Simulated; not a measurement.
# How strongly the parts of h-BN/fluorographene heterobilayer (74 atoms) bind: runs compared

How much energy holds the two parts of h-BN/fluorographene heterobilayer (74 atoms) together, and how does it fall off with distance?

Computed with an electronic-structure code: Kohn-Sham DFT, PBE+D4, PAW (set soft_2), plane waves.

## Step 1: The cell as built

The cell holds 74 atoms: 13 B, 13 N, 24 C and 24 F. Cell: a = 9.018 Å, b = 9.017 Å, c = 22.340 Å, α = 90.0°, β = 90.0°, γ = 120.0°. It derives from BN and CF. 13 cells of h-BN (a = 2.504 Å, strained -0.12 %) and 12 cells of fluorographene (a = 2.6 Å, +0.12 %) on one hexagonal cell, twist 16.10 deg; facing planes 3.1 Å apart; 16 Å of vacuum; displaced by a Gaussian of 0.01 Å. Regions: layer 1, 26 atoms (13 B and 13 N); layer 2, 48 atoms (24 C and 24 F). Vacuum lies along c.

## Step 2: The reference run

The reference is a single point at the end of the relaxation.

The parts (lower: layer 1 and upper: layer 2) keep their atoms where they stand in it, and shifted cells move the upper part rigidly.

Its input, with most atom lines left out:

```yaml
crystal:
  lattice:
    - [9.0175, 0.0, 0.0]
    - [-4.50875, 7.80938, 0.0]
    - [0.0, 0.0, 22.34]
  atoms:
    - { symbol: B, position: [0.25653, 0.89742, 0.35727] }
    - { symbol: "N", position: [0.20525, 0.71793, 0.35718] }
    - { symbol: B, position: [0.33345, 0.66666, 0.35706] }
    - { symbol: "N", position: [0.28215, 0.48716, 0.35695] }
    - { symbol: B, position: [0.56421, 0.97435, 0.35713] }
    - { symbol: "N", position: [0.51293, 0.79486, 0.35712] }
    - { symbol: B, position: [0.17958, 0.12818, 0.35707] }
    [... atom lines 8 to 74 left out ...]
kpoints:
  mp_grid: { grid: [3, 3, 1] }
hamiltonian:
  xc: pbe
  dispersion: d4
scf:
  occupations: { method: fermi_dirac, width: 0.025 }
output:
  forces: true
  populations: true
  dos:
    method: { smearing: { sigma: 0.1 } }
    de: 0.1
    projected:
      site_lists:
        B: [B]
        C: [C]
        F: [F]
        "N": ["N"]
        layer_1: [0, 1, 2, 3, 4, 5, 6, 7, 8, 9, 10, 11, 12, 13, 14, 15, 16, 17, 18, 19, 20, 21, 22, 23, 24, 25]
        layer_2: [26, 27, 28, 29, 30, 31, 32, 33, 34, 35, 36, 37, 38, 39, 40, 41, 42, 43, 44, 45, 46, 47, 48, 49, 50, 51, 52, 53, 54, 55, 56, 57, 58, 59, 60, 61, 62, 63, 64, 65, 66, 67, 68, 69, 70, 71, 72, 73]
  eigenvalues: true
  write_density: true
  write_potential: true
  volumetric_format: npy
```

| Quantity | Value |
| --- | --- |
| free energy per atom | -438.5778 eV/atom |
| r.m.s. force component | 0.00398 eV/Å |

Filled and empty levels are parted by 1.29 eV (on the run's k-points); a semilocal functional tends to put such gaps too low.

## Step 3: The runs

Each row is one run, on 8 threads of Arm Neoverse V1, shared host. The free energy is the program's total, comparable only between runs with the same functional, potentials and atoms, or as a whole against its parts.

```
                                 run  atoms    outcome  ionic steps, all passes  free energy (eV)     time  host memory (GiB)
           Single point at the start     74  converged                        -        -32454.433     33 s                7.8
                          Relaxation     74  converged                        4        -32454.754  1.7 min                7.8
Single point at the relaxed geometry     74  converged                        -        -32454.754     78 s                8.0
                The lower part alone     26  converged                        -         -7054.020     16 s                2.9
                The upper part alone     48  converged                        -        -25400.011     40 s                5.6
          Upper part moved by +0.3 Å     74  converged                        -        -32454.682     42 s                7.9
          Upper part moved by -0.3 Å     74  converged                        -        -32454.583     43 s                8.0
          Upper part moved by +0.8 Å     74  converged                        -        -32454.468     48 s                7.9
          Upper part moved by +1.6 Å     74  converged                        -        -32454.234     46 s                7.9
```

In some runs the program notes that the exchange-correlation potential is rough where the density is thin.

## Step 4: Interaction energy

Whole cell less its two parts, each frozen at the geometry of the whole and solved in the same cell with the same functional, so that energy zeros cancel. The upper part is 'layer 2' and the lower part 'layer 1'. The nearest atoms of the two parts stand 3.15 Å apart. The face is 70.42 Å².

```
functional  interaction energy (eV)  of it, the added dispersion term (eV)  per area (meV/Å²)  per area (J/m²)  per atom of the upper part (meV)
    PBE+D4                   -0.724                                 -0.856              -10.3            -0.16                             -15.1
```

## Step 5: Energy against separation

The upper part is moved rigidly along the normal from its place in the reference.

```csv
shift (Å),energy change (eV),per area (meV/Å²),share of the binding lost (%),gap (eV)
-0.3,0.171,2.43,-,1.25
+0.0,0.000,0.00,-,1.29
+0.3,0.073,1.03,10,1.31
+0.8,0.286,4.07,40,1.32
+1.6,0.520,7.39,72,1.32
```

## Step 6: Levels of whole and parts

```csv
cell,gap (eV),"vacuum level at the upper face, over the highest filled level, or over E_F where no gap is given (eV)",moment (μB)
whole,1.29,5.78,no spin
lower part,4.68,5.80,no spin
upper part,3.21,7.70,no spin
```

## Step 7: What came out

The parts bind with 10.3 meV/Å² (0.724 eV for the cell) at the level PBE+D4, the size of van der Waals binding between sheets. The added dispersion term contributes -0.856 eV, the functional itself 0.132 eV. The curvature over ±0.3 Å is 0.62×10²⁰ N/m³, and the energy rises faster on the near side. At +1.6 Å, 72 % of the binding is lost; the shift also narrows the vacuum to the periodic image. On the run's k-points the gap of the whole, 1.29 eV, lies 1.9 eV under the smaller of the parts', as staggered bands of the two parts or hybridisation would give.

**Limits.** The parts are frozen, so the energy of their deformation isn't counted. No correction is made for dipoles across the vacuum, and the parts also feel their periodic images through it.

The DFT runs together took 7.4 min of wall time.

[Logs are printed without paths, hosts, clocks, repeated set-up lines and the standing remarks that a program may print on its own settings, such as how far it seeks lower states.]

[Hosts, paths, dates, database ids (printed as entryN), source tags and the programs' standing remarks are cut or masked in the printed files.]
